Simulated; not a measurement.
## Band gap of MoSi2N4/MoSi2N4 (MoSi2N4 type bilayer) from density functionals to GW

Which level of theory is worth its cost for the gap of MoSi2N4/MoSi2N4 (MoSi2N4 type bilayer)?

Program: an electronic-structure code. Level of theory: density functionals, hybrids and G0W0, plane waves, PAW. Results are calculated unless marked as measured.

### Step 1. Starting point

The cell holds 14 atoms: 2 Mo, 8 N and 4 Si. Cell: a = 2.893 Å, b = 2.893 Å, c = 57.900 Å, α = 90.0°, β = 90.0°, γ = 120.0°. Regions: layer 1 (MoSi2N4), 7 atoms (1 Mo, 4 N and 2 Si); layer 2 (MoSi2N4), 7 atoms (1 Mo, 4 N and 2 Si). Vacuum lies along c.

Coordinates:

```xyz
14
Lattice="2.8930 0.0000 0.0000 -1.4465 2.5054 0.0000 0.0000 0.0000 57.9000" Properties=species:S:1:pos:R:3
Mo    0.0000    0.0000   23.7668
N     0.0000    1.6703   25.0100
N     0.0000    1.6703   22.5232
Si    0.0000    1.6703   26.7491
Si    0.0000    1.6703   20.7835
N     1.4465    0.8351   27.2583
N     1.4465    0.8351   20.2724
Mo    0.0000    0.0000   34.1332
N     0.0000    1.6703   35.3768
N     0.0000    1.6703   32.8900
Si    0.0000    1.6703   37.1165
Si    0.0000    1.6703   31.1509
N     1.4465    0.8351   37.6276
N     1.4465    0.8351   30.6417
```

The structure was relaxed with PBE-D3(BJ). At the settings of the band run the largest force is still 0.13 eV/Å. The runs that relaxed it are not among those shown. The Coulomb interaction is cut off across the vacuum.

### Step 2. PBE on the 9×9×1 mesh

Levels along a band path, at the cheap level, show where the edges lie and whether the meshes to come will hold them.

This step: DFT, PBE, plane waves, PAW; PAW set soft_1.

input.yaml

```yaml
crystal:
  lattice:
    - [2.8930144177, 0.0, 0.0]
    - [-1.4465072088, 2.5054239792, 0.0]
    - [0.0, 0.0, 57.9]
  atoms:
    - { symbol: Mo, position: [0.0, 0.0, 0.4104804936] }
    - { symbol: "N", position: [0.3333333333, 0.6666666667, 0.4319520247] }
    - { symbol: "N", position: [0.3333333333, 0.6666666667, 0.3890019749] }
    - { symbol: Si, position: [0.3333333333, 0.6666666667, 0.4619885964] }
    - { symbol: Si, position: [0.3333333333, 0.6666666667, 0.3589549054] }
    - { symbol: "N", position: [0.6666666667, 0.3333333333, 0.4707827309] }
    - { symbol: "N", position: [0.6666666667, 0.3333333333, 0.3501284131] }
    - { symbol: Mo, position: [0.0, 0.0, 0.5895195064] }
    - { symbol: "N", position: [0.3333333333, 0.6666666667, 0.6109980251] }
    - { symbol: "N", position: [0.3333333333, 0.6666666667, 0.5680479753] }
    - { symbol: Si, position: [0.3333333333, 0.6666666667, 0.6410450946] }
    - { symbol: Si, position: [0.3333333333, 0.6666666667, 0.5380114036] }
    - { symbol: "N", position: [0.6666666667, 0.3333333333, 0.6498715869] }
    - { symbol: "N", position: [0.6666666667, 0.3333333333, 0.5292172691] }
  periodic: [true, true, false]
kpoints:
  mp_grid: { grid: [9, 9, 1] }
  band_path:
    path:
      - [0, 0, 0]
      - [0.5, 0, 0]
      - [0.3333333333333, 0.3333333333333, 0]
      - [0, 0, 0]
    npoints: 10
hamiltonian:
  xc: pbe
  pseudopotentials: { kind: paw, paw: { folder: soft_1 } }
scf:
  occupations: { method: fermi_dirac, width: 0.02 }
  n_extra_bands: 8
output:
  eigenvalues: true
  forces: true
  stress: true
  write_density: true
  write_potential: true
  elf: true
  volumetric_format: npy
```

On the command line:

```console
dft run input.yaml --threads 8 --pin off --max-ram 17510MiB --backend cpu --events-out ev --progress --plain --runs-dir out
```

Numbers of over 12 decimals in the logs are rounded to 6 here.

Log:

```text
scf.n_extra_bands = 8 over 42 filled bands (N_el = 84.0): the run solves 50 bands
Engine: dft, aarch64-unknown-linux-gnu
Pseudopotentials: kind: paw
Pseudopotential: Mo, paw, valence charge 14, recommended cutoff 420 eV (normal), soft_1/Mo.paw
Pseudopotential: N, paw, valence charge 5, recommended cutoff 420 eV (normal), soft_1/N.paw
Pseudopotential: Si, paw, valence charge 4, recommended cutoff 420 eV (normal), soft_1/Si.paw
Functional definition: PBE
  parameter kappa = 0.804
  parameter beta = 0.066725
  exchange = pbe_x(kappa = kappa, mu = beta*pi^2/3)
  correlation = pbe_c(beta = beta)
Crystal: 14 atoms, lattice volume = 419.672 Å³
Basis set: ecut = 420 eV, 8173 PW (Γ), exchange–correlation on 40×40×800 points (8 copies of the dense FFT grid, shifted against one another)
Bands: 50, of which v1, the nominal top of the filled ones, is band 42 counted from 1 (41 counted from 0)
Symmetry: 12 space group operations
Space group: P-6m2 (ITA 187), of the structure as read, at distance tolerance 7.5e-5 Å
k-points: 12 of 81 (time reversal used)
Non-local potential: Mo, projectors of the file, l = 0: 3, l = 1: 2, l = 2: 2, l = 3: 1
Non-local potential: N, projectors of the file, l = 0: 2, l = 1: 2, l = 2: 1
Non-local potential: Si, projectors of the file, l = 0: 2, l = 1: 2, l = 2: 1
PAW form: soft (Blöchl's): semilocal exchange-correlation on the pseudo side does not see the compensation charge
PAW one-centre angular grid: Mo, 590 points (default); XC on 64 Gauss nodes
PAW one-centre angular grid: N, 110 points (default); XC on 64 Gauss nodes
PAW one-centre angular grid: Si, 110 points (default); XC on 64 Gauss nodes
Initial density: superposition of atomic densities (neutral atoms: chi_scale 0, normalization atom)
Initial wavefunctions: pseudopotential atomic-orbital guess
Functional: x = pbe(κ = 0.804, μ = 0.219515), c = pbe(β = 0.066725)
SCF iter   1: F=—  HF=-15559.698977 eV  |F-HF|=—  |Δ(HF+E_count)|=         —  Δρ=1.21e-1  dr2=7.33e1  ethr=3.10e-3  ⟨swp⟩=14.4  Hψ=4712  notcnv=0
preconditioner: auto → Resta (q_TF=auto, 2.087 Å⁻¹)  ε∞=2.3  [insulator: Δε(μ)=1.972 eV  Ē_g=12.977 eV  σ=0.020 eV  W_gap=1.00  n_scr=38 (ndim 8)  ℏωp=14.9 eV  f_vac=0.638  D(μ)=0.00/eV (n_scr^D=0)  ε∞_Penn≈2.3  vacuum switching on, ρ_ref=1.2e-2 e/Å³]
SCF iter   2: F=—  HF=-15544.305304 eV  |F-HF|=—  |Δ(HF+E_count)|=    1.54e1  Δρ=6.80e-2  dr2=2.86e1  ethr=3.10e-3  ⟨swp⟩=6.8  Hψ=2423  notcnv=0  defer=22
SCF iter   3: F=—  HF=-15540.632347 eV  |F-HF|=—  |Δ(HF+E_count)|=    3.67e0  Δρ=2.52e-2  dr2=2.73e0  ethr=3.10e-3  ⟨swp⟩=5.2  Hψ=1811  notcnv=0  defer=27
SCF iter   4: F=—  HF=-15540.159769 eV  |F-HF|=—  |Δ(HF+E_count)|=   4.73e-1  Δρ=1.09e-2  dr2=3.02e-1  ethr=3.10e-3  ⟨swp⟩=3.1  Hψ=905  notcnv=0  defer=30
SCF iter   5: F=—  HF=-15540.209492 eV  |F-HF|=—  |Δ(HF+E_count)|=   4.97e-2  Δρ=4.92e-3  dr2=1.39e-1  ethr=3.59e-4  ⟨swp⟩=3.5  Hψ=1300  notcnv=0  defer=30
SCF iter   6: F=—  HF=-15540.185149 eV  |F-HF|=—  |Δ(HF+E_count)|=   2.43e-2  Δρ=1.77e-3  dr2=1.56e-2  ethr=1.65e-4  ⟨swp⟩=3.8  Hψ=1159  notcnv=0  defer=30
SCF iter   7: F=—  HF=-15540.186223 eV  |F-HF|=—  |Δ(HF+E_count)|=   1.07e-3  Δρ=7.07e-4  dr2=8.21e-3  ethr=1.86e-5  ⟨swp⟩=3.2  Hψ=1625  notcnv=0  defer=30
SCF iter   8: F=—  HF=-15540.185346 eV  |F-HF|=—  |Δ(HF+E_count)|=   8.77e-4  Δρ=4.07e-4  dr2=5.52e-4  ethr=9.78e-6  ⟨swp⟩=3.6  Hψ=886  notcnv=0  defer=30
SCF iter   9: F=—  HF=-15540.185286 eV  |F-HF|=—  |Δ(HF+E_count)|=   6.00e-5  Δρ=1.30e-4  dr2=9.98e-5  ethr=6.57e-7  ⟨swp⟩=3.2  Hψ=1319  notcnv=0  defer=30
SCF iter  10: F=—  HF=-15540.185093 eV  |F-HF|=—  |Δ(HF+E_count)|=   1.93e-4  Δρ=7.37e-5  dr2=2.27e-5  ethr=1.19e-7  ⟨swp⟩=3.4  Hψ=1470  notcnv=0  defer=30
SCF iter  11: F=—  HF=-15540.185089 eV  |F-HF|=—  |Δ(HF+E_count)|=   4.11e-6  Δρ=2.48e-5  dr2=3.51e-6  ethr=2.70e-8  ⟨swp⟩=2.9  Hψ=1253  notcnv=0  defer=30
SCF iter  12: F=—  HF=-15540.185089 eV  |F-HF|=—  |Δ(HF+E_count)|=   4.41e-7  Δρ=8.39e-6  dr2=2.86e-7  ethr=4.18e-9  ⟨swp⟩=3.2  Hψ=1192  notcnv=0  defer=30
SCF iter  13: F=-15540.185089 eV  HF=-15540.185089 eV  |F-HF|=2.85e-8  |Δ(HF+E_count)|=   1.03e-8  Δρ=2.83e-6  dr2=3.62e-8  ethr=1.19e-10  ⟨swp⟩=31.7  Hψ=8446  notcnv=0
SCF 1 converged in 13 iterations: F = -15540.185089 eV  dr2 = 3.62e-8
[...]
NSCF: frozen V_eff on 31 k-points
WARN: The output density's exchange-correlation potential varies sharply where the density is thin. Do not read a vacuum level from v_tot or v_xc, or from such a field of the output density. On a cell that repeats whose density bears no net charge and no dipole along the vacuum's axis use v_es (v_loc + v_h of the components); under efield.dipole_correction with no amplitude use v_es + v_field, which holds any externa [...]
SCF converged after 13 iterations
Free energy (F): -15540.185089 eV
Harris-Foulkes:  -15540.185089 eV  (|F-HF|=2.85e-8)
Internal energy: -15540.185089 eV  (E = F + TS)
E sigma→0 (E₀):  -15540.185089 eV
Fermi energy:    -4.485355 eV
--- Per-component energies (eV) ---
  E_band       = -1629.426172
  E_kinetic    = 2075.197573
  E_local      = -706937.336428  (includes V_loc(G=0)·N_el)
  E_nonlocal   = 656.476741
  E_hartree    = 352155.331714
  E_xc         = -1064.053951
  E_vxc        = -1246.990342  (∫ρ·V_xc dr)
  E_paw        = -9494.508605  (= ΣΔE_a)
  E_vpaw       = -487.474497  (= ΣTr[D̂ρ^β])
  E_aug_tail   = 0.007266  (compensation charges beyond the density's cutoff)
  E_ewald      = 347068.700602
  E_smearing   = -0.000000  (= −TS)
  E_closure    = 0.000000  (closes the sum)
  Σ components = -15540.185089   (vs F -15540.185089, Δ=0.00e0)
--- Forces (eV/Å), atoms counted from 1 ---
  atom   1  Mo    -0.00000000     0.00000000    -0.01101996
  atom   2  N      0.00000000     0.00000000     0.00348060
  atom   3  N      0.00000000     0.00000000    -0.00873308
  atom   4  Si     0.00000000     0.00000000     0.05051505
  atom   5  Si     0.00000000     0.00000000    -0.13406792
  atom   6  N     -0.00000000    -0.00000000     0.02657202
  atom   7  N     -0.00000000    -0.00000000    -0.06798545
  atom   8  Mo     0.00000000     0.00000000     0.01101996
  atom   9  N      0.00000000     0.00000000     0.00873308
  atom  10  N      0.00000000     0.00000000    -0.00348060
  atom  11  Si     0.00000000     0.00000000     0.13406792
  atom  12  Si     0.00000000     0.00000000    -0.05051505
  atom  13  N      0.00000000    -0.00000000     0.06798545
  atom  14  N     -0.00000000    -0.00000000    -0.02657202
  max |Σ_I F_I| component: 1.48e-15 eV/Å
--- 2D stress c σ (N/m, compression-positive) ---
        8.848320       0.000000       0.000000
        0.000000       8.848320       0.000000
        0.000000       0.000000       0.000000
  P = ½ c Tr σ = 8.8483 N/m
--- Band table (eV; the first three rows and the last of 12) ---
  k-point 0: bands = [... 38 lower, -7.8418, -7.5477, -5.4103, -5.3479, -2.5637, -2.5637, -2.5635, -2.5635, ... 4 higher]
  k-point 1: bands = [... 38 lower, -7.5775, -7.4201, -5.6465, -5.6189, -2.7592, -2.6997, -2.6048, -2.6045, ... 4 higher]
  k-point 2: bands = [... 38 lower, -7.7138, -7.5298, -6.3495, -6.3406, -2.6737, -2.6556, -2.6551, -2.6080, ... 4 higher]
  k-point 11: bands = [... 38 lower, -7.6624, -7.4934, -5.7115, -5.6882, -3.5959, -3.5959, -1.3030, -1.2687, ... 4 higher]
```

Wall time 11 s (8 threads of Arm Neoverse V2, shared host); peak memory 1.5 GiB.

This step gave:

```
filled bands                    : 42
gap                             : 1.752 eV
valence top at                  : Γ
conduction bottom at            : K
least direct gap                : 2.092 eV
cell height                     : 57.9 Å
thickness between outer atoms   : 17.36 Å
ionisation potential (top face) : 5.348 eV
electron affinity (top face)    : 3.596 eV
```

The gap is indirect, with the least direct gap 0.34 eV higher.

### Step 3. PBE+SOC on the 9×9×1 mesh

The many-body steps leave out spin-orbit coupling, so its effect is taken from a two-component run, with twice the bands.

This step: DFT, PBE with spin-orbit coupling, plane waves, PAW; PAW set soft_1.

Edit input.yaml of step 2 so:

```diff
@@ -24,14 +24,13 @@
   band_path:
-    path:
-      - [0, 0, 0]
-      - [0.5, 0, 0]
-      - [0.3333333333333, 0.3333333333333, 0]
-      - [0, 0, 0]
-    npoints: 10
+    path: [[0.0, 0.0, 0.0], [0.5, 0.0, 0.0], [0.3333333333, 0.3333333333, 0.0]]
+    npoints: 1
 hamiltonian:
   xc: pbe
-  pseudopotentials: { kind: paw, paw: { folder: soft_1 } }
+  pseudopotentials: { kind: paw_fr, paw: { folder: soft_1 } }
 scf:
-  occupations: { method: fermi_dirac, width: 0.02 }
-  n_extra_bands: 8
+  occupations: { method: fixed }
+  n_extra_bands: 16
+magnetization:
+  noncollinear: true
+  spin_orbit: true
 output:
@@ -40,5 +39 @@
   stress: true
-  write_density: true
-  write_potential: true
-  elf: true
-  volumetric_format: npy
```

Log:

```text
[...]
non-collinear run that drives no moment, with spin-orbit: no starting moment large enough to seed its density (crystal.atoms[].spin), no starting occupations that ask for one, no magnetisation constraint and no magnetic field, so the semilocal B_xc is pinned to zero
Crystal: 14 atoms, lattice volume = 419.672 Å³
Basis set: ecut = 420 eV, 8173 PW (Γ), exchange–correlation on 40×40×800 points (8 copies of the dense FFT grid, shifted against one another)
Bands: 100, of which v1, the nominal top of the filled ones, is band 84 counted from 1 (83 counted from 0)
Symmetry: 12 space group operations + 12 with time reversal
[...]
k-points: 12 of 81 (time reversal used)
Projection manifold: j_resolved (fully-relativistic pseudo-atomic orbitals)
[...]
atom  10  N      0.00000000     0.00000000    -0.00339445
  atom  11  Si     0.00000000     0.00000000     0.13390202
  atom  12  Si     0.00000000     0.00000000    -0.05026063
  atom  13  N     -0.00000000    -0.00000000     0.06787447
  atom  14  N      0.00000000    -0.00000000    -0.02652834
  max |Σ_I F_I| component: 1.45e-15 eV/Å
--- 2D stress c σ (N/m, compression-positive) ---
        8.837854       0.000000       0.000000
        0.000000       8.837854       0.000000
        0.000000       0.000000       0.000000
  P = ½ c Tr σ = 8.8379 N/m
--- Band table (eV; the first three rows and the last of 12) ---
  k-point 0: bands = [... 80 lower, -5.4101, -5.4101, -5.3478, -5.3478, -2.6129, -2.6129, -2.6126, -2.6126, ... 12 higher]
  k-point 1: bands = [... 80 lower, -5.6462, -5.6462, -5.6186, -5.6186, -2.7735, -2.7735, -2.7203, -2.7203, ... 12 higher]
  k-point 2: bands = [... 80 lower, -6.3486, -6.3486, -6.3397, -6.3397, -2.7116, -2.7116, -2.6833, -2.6833, ... 12 higher]
  k-point 11: bands = [... 80 lower, -5.7761, -5.7515, -5.6458, -5.6235, -3.5985, -3.5985, -3.5957, -3.5957, ... 12 higher]
[key lines of the parts left out:]
SCF converged after 11 iterations
Magnetization: |M| = 0.0000 μB,  M = (+0.0000, +0.0000, +0.0000) μB
Free energy (F): -15542.534401 eV
Fermi energy:    -5.347760 eV
```

Run time: 53 s. Hardware: 8 threads; peak memory 6.1 GiB.

Numbers from this step:

```
gap                             : 1.749 eV
valence top at                  : Γ
conduction bottom at            : K
least direct gap                : 2.025 eV
cell height                     : 57.9 Å
thickness between outer atoms   : 17.36 Å
ionisation potential (top face) : 5.348 eV
electron affinity (top face)    : 3.598 eV
```

The gap is that of PBE.

### Step 4. HSE06 on the 6×6×1 mesh

HSE06 mixes in a quarter of exact exchange at short range. Exchange couples all pairs of k points, which makes a full band path dear, so levels are read on the mesh and at chosen points.

This step: DFT, HSE06, plane waves, PAW; PAW set soft_1.

Edit input.yaml of step 3 so:

```diff
@@ -22,3 +22,3 @@
 kpoints:
-  mp_grid: { grid: [9, 9, 1] }
+  mp_grid: { grid: [6, 6, 1] }
   band_path:
@@ -27,13 +27,8 @@
 hamiltonian:
-  xc: pbe
-  pseudopotentials: { kind: paw_fr, paw: { folder: soft_1 } }
+  xc: hse06
+  pseudopotentials: { kind: paw, paw: { folder: soft_1 } }
 scf:
   occupations: { method: fixed }
-  n_extra_bands: 16
-magnetization:
-  noncollinear: true
-  spin_orbit: true
+  n_extra_bands: 8
 output:
   eigenvalues: true
-  forces: true
-  stress: true
```

Log:

```text
[...]
davidson cushion auto → on  (no smearing: the cushion is to keep the highest requested band from converging to the state above it; pin scf.eigensolver.cushion to override)
Crystal: 14 atoms, lattice volume = 419.672 Å³
Basis set: ecut = 420 eV, 8173 PW (Γ)
Bands: 50, of which v1, the nominal top of the filled ones, is band 42 counted from 1 (41 counted from 0)
[... 1 set-up line as in the run before ...]
[...]
k-points: 7 of 36 (time reversal used)
[...]
k-point 0: bands = [... 38 lower, -8.8001, -8.5011, -6.0038, -5.9451, -2.2616, -2.2616, -2.2613, -2.2613, ... 4 higher]
  k-point 1: bands = [... 38 lower, -8.5778, -8.4239, -6.6521, -6.6402, -2.4719, -2.4011, -2.3577, -2.3573, ... 4 higher]
  k-point 2: bands = [... 38 lower, -8.6136, -8.3903, -7.3716, -7.3392, -2.2538, -2.2531, -2.2413, -2.1888, ... 4 higher]
  k-point 6: bands = [... 38 lower, -8.6568, -8.4712, -6.2406, -6.2207, -3.6303, -3.6303, -0.8501, -0.8133, ... 4 higher]
  the weakly bound empty levels are not read free of the cell's end (exact_exchange)
[key lines of the parts left out:]
Free energy (F): -15545.811624 eV
Fermi energy:    -5.945056 eV
```

Elapsed: 70 s, on 8 threads; peak memory 6.9 GiB.

This step gave:

```
gap                             : 2.315 eV
valence top at                  : Γ
conduction bottom at            : K
least direct gap                : 2.590 eV
ionisation potential (top face) : 5.945 eV
electron affinity (top face)    : 3.630 eV
```

The gap stands +0.56 eV against PBE.

### Step 5. G0W0@PBE, 6×6×1 mesh, 388 empty bands, screening to 55 eV, PAW set soft_1 files

Now the one-shot GW correction: screening in the RPA, then the self-energy of the levels asked for. This step takes PAW set soft_1 files.

This step: G0W0 on PBE, plane waves, PAW; PAW set soft_1.

Edit input.yaml of step 4 so:

```diff
@@ -23,7 +23,4 @@
   mp_grid: { grid: [6, 6, 1] }
-  band_path:
-    path: [[0.0, 0.0, 0.0], [0.5, 0.0, 0.0], [0.3333333333, 0.3333333333, 0.0]]
-    npoints: 1
 hamiltonian:
-  xc: hse06
+  xc: pbe
   pseudopotentials: { kind: paw, paw: { folder: soft_1 } }
@@ -31,4 +28,8 @@
   occupations: { method: fixed }
-  n_extra_bands: 8
-output:
-  eigenvalues: true
+  convergence: { dr2_threshold: 1.0e-10 }
+gw:
+  n_empty_bands: 388
+  ecut_chi: 55.0
+  qp_bands: [v4, c4]
+  qp_kpoints: band_edges
+  screening: { model: contour_deformation }
```

Log:

```text
[...]
Crystal: 14 atoms, lattice volume = 419.672 Å³
Basis set: ecut = 420 eV, 8173 PW (Γ)
Bands: 56, of which v1, the nominal top of the filled ones, is band 42 counted from 1 (41 counted from 0)
[... 1 set-up line as in the run before ...]
[...]
k-points: 7 of 36 (time reversal used)
[...]
0    46     -2.5644   -15.2358    -3.8077   -20.2138  0.7529    -1.3582    -1.3941  root
[...]
6    43     -3.5986   -17.2280    -3.2416   -21.5659  0.7565    -2.4771    -2.5024  root
     6    44     -3.5986   -17.2280    -3.2416   -21.5659  0.7565    -2.4771    -2.5024  root
     6    45     -1.3032   -15.8953    -5.0264   -22.0581  0.7334    -0.1158    -0.1668  root
     6    46     -1.2689   -16.1717    -5.0611   -22.3836  0.7304    -0.0640    -0.1182  root
[key lines of the parts left out:]
SCF converged after 17 iterations
Free energy (F): -15540.181558 eV
Fermi energy:    -5.350166 eV
```

Run time: 3.4 min. Hardware: 8 threads; peak memory 7.7 GiB.

Numbers from this step:

```yaml
bands_summed: 430
plane_waves_in_the_screening_matrix: 389
g0w0_gap_on_the_mesh: 2.528 eV
k_of_the_valence_top: 0, 0, 0
k_of_the_conduction_bottom: 0.3333, 0.3333, 0
starting_gap_on_the_mesh: 1.752 eV
least_direct_g0w0_gap_on_the_computed_points: 2.824 eV
```

The gap on the mesh goes from 1.75 eV to 2.53 eV, a correction of +0.78 eV. Between the two edge states, bare exchange in place of the xc potential would open the gap by 5.46 eV, and correlation takes back 4.68 eV.

### Step 6. The ladder

Times are wall times on 8 threads of Arm Neoverse V2, shared host, good to a factor of about two. G0W0 rows are gaps on the mesh, lowered by the amount that the mesh misses the start's edges, a rough step that assumes the same correction there, and left as they are where G0W0 moved an edge. Each GW time includes its own self-consistent start, and the row with a band path holds that path's cost.

```csv
level,mesh,"empty bands, cutoff",gap (eV),least direct gap (eV),time
PBE,9×9×1,-,1.75,2.09,11 s
PBE+SOC,9×9×1,-,1.75,2.02,53 s
HSE06,6×6×1,-,2.31,2.59,70 s
G0W0@PBE,6×6×1,"388, 55 eV",2.53,-,3.4 min
```

### Step 7. What came out

```yaml
pbe: 1.75 eV
pbe_soc: 1.75 eV
hse06: 2.31 eV
g0w0_pbe: 2.53 eV (430 bands)
how_g0w0_is_read: gap on the mesh, lowered by the amount that the mesh misses the start's edges, a rough step that assumes the same correction there
known_limits: not at the basis limit; coarse mesh for a sheet; no spin-orbit coupling
```

In words: The lowest rung within 0.25 eV of G0W0@PBE is HSE06 (2.31 eV). Of the functionals, HSE06 lies nearest G0W0@PBE (−0.21 eV), at 0.34 times its time. Spin-orbit coupling changes the PBE gap by −0.003 eV; only rows marked SOC hold it. Bands and cutoff are finite, so the gap is not at the basis limit. The miss can reach some tenths of an eV and take either sign; the mesh is an error of its own. The mesh in the plane is coarse for a sheet; gap and any exciton binding can still move on denser ones.

[Paths, hosts, dates, memory and timing lines, banners, echoed tables and standing remarks are left out of the program output.]

[Logs are printed without paths, hosts, clocks, repeated set-up lines and the standing remarks that a program may print on its own settings, such as how far it seeks lower states.]

[Runs of the session that timed out or met a known fault of the program may be left out.]

[Cells called generated may have been cut or substituted from an entry of the Crystallography Open Database or the Materials Project.]

[Hosts, paths, dates, database ids (printed as entryN), source tags and the programs' standing remarks are cut or masked in the printed files.]
